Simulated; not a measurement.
# Ionisation potential and electron affinity of YAs (honeycomb monolayer)

Wanted: ionisation potential and electron affinity of YAs (honeycomb monolayer) from density functionals and G0W0.

Calculated with an electronic-structure code; density functionals and G0W0, plane waves, PAW, Coulomb interaction cut off across the vacuum.

This is a report of a sequence of runs, with most program output left out.

### 1. Starting point

The cell holds 2 atoms: 1 Y and 1 As. Its edges and angles: a = 4.699 Å, b = 4.699 Å, c = 23.200 Å, α = 90.0°, β = 90.0°, γ = 120.0°. Vacuum lies along c.

The structure was relaxed with PBE. The runs that relaxed it are not among those shown. The default PAW set here is soft_2. Its files were made with PBE. The Coulomb interaction is cut off across the vacuum.

### 2. PBE, 6×6×1 mesh

The cheap functional maps the bands first; the places of the edges decide which points the dearer methods must see.

This step: DFT, PBE, plane waves, PAW.

The input, input.yaml:

```yaml
crystal:
  lattice:
    - [4.6985374882, 0.0, 0.0]
    - [-2.3492687441, 4.0690528254, 0.0]
    - [0.0, 0.0, 23.2]
  atoms:
    - { symbol: "Y", position: [0.3333333333, 0.6666666667, 0.4999703186] }
    - { symbol: As, position: [0.6666666667, 0.3333333333, 0.5000296814] }
  periodic: [true, true, false]
kpoints:
  mp_grid: { grid: [6, 6, 1] }
  band_path:
    path:
      - [0, 0, 0]
      - [0.5, 0, 0]
      - [0.3333333333333, 0.3333333333333, 0]
      - [0, 0, 0]
    npoints: 10
hamiltonian:
  xc: pbe
scf:
  occupations: { method: fermi_dirac, width: 0.02 }
  n_extra_bands: 4
output:
  eigenvalues: true
  write_density: true
  write_potential: true
  elf: true
  volumetric_format: npy
```

Command:

```
dft run input.yaml --threads 8 --pin off --max-ram 13824MiB --backend cpu --events-out ev --progress --plain --runs-dir out
```

The job ended after 2.3 s (8 threads of Arm Neoverse V1, shared host; peak memory 0.74 GiB; 16 s of CPU time).

Numbers from this step:

```
filled bands                    : 13
gap                             : 1.668 eV
valence top at                  : M
conduction bottom at            : Γ
least direct gap                : 1.905 eV
cell height                     : 23.2 Å
thickness between outer atoms   : 0.001377 Å
ionisation potential (top face) : 4.499 eV
electron affinity (top face)    : 2.832 eV
```

The gap is indirect, with the least direct gap 0.24 eV higher.

Planar mean of the electrostatic potential energy against height above the sheet's middle:

height above the sheet's middle (Å), planar mean of the electrostatic potential energy (eV) and a bar from the least value:
```
    -6.96        0.0 ##############################
    -6.53        0.0 ##############################
    -6.24        0.0 ##############################
    -5.80        0.0 ##############################
    -5.51        0.0 ##############################
    -5.08        0.0 ##############################
    -4.64        0.0 ##############################
    -4.35        0.0 ##############################
    -3.92        0.0 ##############################
    -3.62        0.0 ##############################
    -3.19        0.0 ##############################
    -2.75       -0.1 ##############################
    -2.46       -0.1 ##############################
    -2.03       -0.4 #############################
    -1.74       -0.7 ############################
    -1.30       -1.9 #########################
    -0.87       -5.4 #################
    -0.58       -9.4 #######
    -0.14      -12.1 
     0.14      -12.1 
     0.58       -9.4 #######
     0.87       -5.4 #################
     1.30       -1.9 #########################
     1.74       -0.7 ############################
     2.03       -0.4 #############################
     2.46       -0.1 ##############################
     2.75       -0.1 ##############################
     3.19        0.0 ##############################
     3.62        0.0 ##############################
     3.92        0.0 ##############################
     4.35        0.0 ##############################
     4.64        0.0 ##############################
     5.08        0.0 ##############################
     5.51        0.0 ##############################
     5.80        0.0 ##############################
     6.24        0.0 ##############################
     6.53        0.0 ##############################
     6.96        0.0 ##############################
```

### 3. HSE06, 3×3×1 mesh

HSE06 mixes in a quarter of exact exchange at short range. Exchange couples all pairs of k points, which makes a full band path dear, so levels are read on the mesh and at chosen points.

This step: DFT, HSE06, plane waves, PAW.

The input, input.yaml:

```yaml
crystal:
  lattice:
    - [4.6985374882, 0.0, 0.0]
    - [-2.3492687441, 4.0690528254, 0.0]
    - [0.0, 0.0, 23.2]
  atoms:
    - { symbol: "Y", position: [0.3333333333, 0.6666666667, 0.4999703186] }
    - { symbol: As, position: [0.6666666667, 0.3333333333, 0.5000296814] }
  periodic: [true, true, false]
kpoints:
  mp_grid: { grid: [3, 3, 1] }
  band_path:
    path: [[0.0, 0.0, 0.0], [0.5, 0.0, 0.0], [0.3333333333, 0.3333333333, 0.0]]
    npoints: 1
hamiltonian:
  xc: hse06
scf:
  occupations: { method: fixed }
  n_extra_bands: 4
  convergence: { dr2_threshold: 1.0e-10 }
output:
  eigenvalues: true
```

Wall time 15 s (8 threads); peak memory 1.1 GiB.

This step gave:

```yaml
gap: 2.512 eV
valence_top_at: M
conduction_bottom_at: Γ
least_direct_gap: 2.678 eV
cell_height: 23.2 Å
thickness_between_outer_atoms: 0.001377 Å
ionisation_potential_top_face: 5.035 eV
electron_affinity_top_face: 2.523 eV
exact_exchange_fraction: 0.25
```

The gap stands +0.84 eV against PBE.

### 4. PBE0, 3×3×1 mesh

PBE0 differs from HSE06 by long-range exchange, so the pair shows what that tail is worth.

This step: DFT, PBE0, plane waves, PAW.

Changes to input.yaml since step 3:

```diff
@@ -15,3 +15,3 @@
 hamiltonian:
-  xc: hse06
+  xc: pbe0
 scf:
@@ -19,3 +19,2 @@
   n_extra_bands: 4
-  convergence: { dr2_threshold: 1.0e-10 }
 output:
```

The job ended after 15 s (8 threads; peak memory 1.1 GiB; 91 s of CPU time).

This step gave:

```yaml
gap: 3.196 eV
valence_top_at: M
conduction_bottom_at: Γ
least_direct_gap: 3.398 eV
ionisation_potential_top_face: 5.378 eV
electron_affinity_top_face: 2.183 eV
```

The gap stands +1.53 eV against PBE.

### 5. G0W0@PBE, 109 bands, 6×6×1 mesh

G0W0 replaces the xc potential by the self-energy, built once from these orbitals. Only a window of levels is corrected, while the sums run over the empty bands that the input names.

This step: G0W0 on PBE, plane waves, PAW.

The input, input.yaml:

```yaml
crystal:
  lattice:
    - [4.6985374882, 0.0, 0.0]
    - [-2.3492687441, 4.0690528254, 0.0]
    - [0.0, 0.0, 23.2]
  atoms:
    - { symbol: "Y", position: [0.3333333333, 0.6666666667, 0.4999703186] }
    - { symbol: As, position: [0.6666666667, 0.3333333333, 0.5000296814] }
  periodic: [true, true, false]
kpoints:
  mp_grid: { grid: [6, 6, 1] }
hamiltonian:
  xc: pbe
scf:
  occupations: { method: fixed }
gw:
  n_empty_bands: 96
  ecut_chi: 21.0
  qp_bands: [v2, c2]
  qp_kpoints: band_edges
  screening: { model: contour_deformation }
```

Wall time 14 s (8 threads); peak memory 1.7 GiB.

Numbers from this step:

```yaml
bands_summed: 109
plane_waves_in_the_screening_matrix: 95
g0w0_gap_on_the_mesh: 2.658 eV
k_of_the_valence_top: 0, -0.5, 0
k_of_the_conduction_bottom: 0, 0, 0
starting_gap_on_the_mesh: 1.668 eV
least_direct_g0w0_gap_on_the_computed_points: 3.371 eV
```

The gap on the mesh goes from 1.67 eV to 2.66 eV, a correction of +0.99 eV. Between the two edge states, bare exchange in place of the xc potential would open the gap by 5.94 eV, and correlation takes back 4.95 eV.

### 6. G0W0@PBE, 287 bands, 6×6×1 mesh

Another rung: the empty bands reach about as high as the screening cutoff, so the two stay in balance.

Changes to input.yaml since step 5:

```diff
@@ -16,4 +16,4 @@
 gw:
-  n_empty_bands: 96
-  ecut_chi: 21.0
+  n_empty_bands: 274
+  ecut_chi: 42.0
   qp_bands: [v2, c2]
```

Wall time 60 s (8 threads); peak memory 4.7 GiB.

This step gave:

```yaml
bands_summed: 287
plane_waves_in_the_screening_matrix: 295
g0w0_gap_on_the_mesh: 2.866 eV
k_of_the_valence_top: 0, -0.5, 0
k_of_the_conduction_bottom: 0, 0, 0
starting_gap_on_the_mesh: 1.668 eV
least_direct_g0w0_gap_on_the_computed_points: 3.450 eV
```

Against the run with 6×6×1 mesh, 96 empty bands, screening to 21 eV, the gap moves by +0.21 eV.

### 7. G0W0@PBE, 602 bands, 6×6×1 mesh

Changes to input.yaml since step 6:

```diff
@@ -15,5 +15,6 @@
   occupations: { method: fixed }
+  convergence: { dr2_threshold: 1.0e-10 }
 gw:
-  n_empty_bands: 274
-  ecut_chi: 42.0
+  n_empty_bands: 589
+  ecut_chi: 70.0
   qp_bands: [v2, c2]
```

The job ended after 4.4 min (8 threads; peak memory 10 GiB).

Numbers from this step:

| Item | Value |
| --- | --- |
| bands summed | 602 |
| plane waves in the screening matrix | 589 |
| G0W0 gap on the mesh | 3.045 eV |
| k of the valence top | 0, -0.5, 0 |
| k of the conduction bottom | 0, 0, 0 |
| starting gap on the mesh | 1.668 eV |
| least direct G0W0 gap on the computed points | 3.531 eV |

Against the run with 6×6×1 mesh, 274 empty bands, screening to 42 eV, the gap moves by +0.18 eV.

### 8. G0W0@PBE, 1096 bands, 6×6×1 mesh

Changes to input.yaml since step 7:

```diff
@@ -15,6 +15,5 @@
   occupations: { method: fixed }
-  convergence: { dr2_threshold: 1.0e-10 }
 gw:
-  n_empty_bands: 589
-  ecut_chi: 70.0
+  n_empty_bands: 1083
+  ecut_chi: 105.0
   qp_bands: [v2, c2]
```

It took 22 min on 8 threads; peak memory 8.7 GiB.

This step gave:

```yaml
bands_summed: 1096
plane_waves_in_the_screening_matrix: 1059
g0w0_gap_on_the_mesh: 3.159 eV
k_of_the_valence_top: 0, -0.5, 0
k_of_the_conduction_bottom: 0, 0, 0
starting_gap_on_the_mesh: 1.668 eV
least_direct_g0w0_gap_on_the_computed_points: 3.578 eV
```

Against the run with 6×6×1 mesh, 589 empty bands, screening to 70 eV, the gap moves by +0.11 eV.

### 9. Edges on one scale

Energies in eV below the vacuum level of the top face. Times are wall times on 8 threads of Arm Neoverse V1, shared host, good to a factor of about two.

```csv
level,mesh,ionisation potential,electron affinity,difference,time
PBE,6×6×1,4.50,2.83,1.67,2.3 s
HSE06,3×3×1,5.04,2.52,2.51,15 s
PBE0,3×3×1,5.38,2.18,3.20,15 s
"G0W0@PBE, 109 bands",6×6×1,4.74,2.08,2.66,14 s
"G0W0@PBE, 287 bands",6×6×1,5.05,2.19,2.87,60 s
"G0W0@PBE, 602 bands",6×6×1,5.29,2.25,3.05,4.4 min
"G0W0@PBE, 1096 bands",6×6×1,5.44,2.29,3.16,22 min
```

### 10. Results

```yaml
pbe: IP 4.50 eV, EA 2.83 eV
hse06: IP 5.04 eV, EA 2.52 eV
pbe0: IP 5.38 eV, EA 2.18 eV
g0w0_pbe_1096_bands_short_of_the_band_limit: IP 5.44 eV, EA 2.29 eV
estimated_g0w0_limit: IP 5.63 eV, EA 2.34 eV
known_limits: not at the basis limit; coarse mesh for a sheet; no spin-orbit coupling
```

From 109 to 1096 bands the ionisation potential grows by +0.71 eV while the gap changes by +0.50 eV. A line in one over the bands estimates limits of 5.63 eV and 2.34 eV; the pair below gives 5.51 eV for the first, so the estimate is still climbing and is likely low. Against PBE, G0W0 at that limit moves the valence edge by −1.13 eV and the conduction edge by +0.50 eV. Absolute G0W0 levels, the valence edge above all, usually converge more slowly with bands than the gap, and all values hold for this one mesh. The mesh in the plane is coarse for a sheet; gap and any exciton binding can still move on denser ones. The many-body steps are scalar-relativistic: spin-orbit coupling is not in them.

[Paths, hosts, dates, memory and timing lines, banners, echoed tables and standing remarks are left out of the program output.]

[Logs are printed without paths, hosts, clocks, repeated set-up lines and the standing remarks that a program may print on its own settings, such as how far it seeks lower states.]

[Runs of the session that timed out or met a known fault of the program may be left out.]

[Cells called generated may have been cut or substituted from an entry of the Crystallography Open Database or the Materials Project.]

[Hosts, paths, dates, database ids (printed as entryN), source tags and the programs' standing remarks are cut or masked in the printed files.]
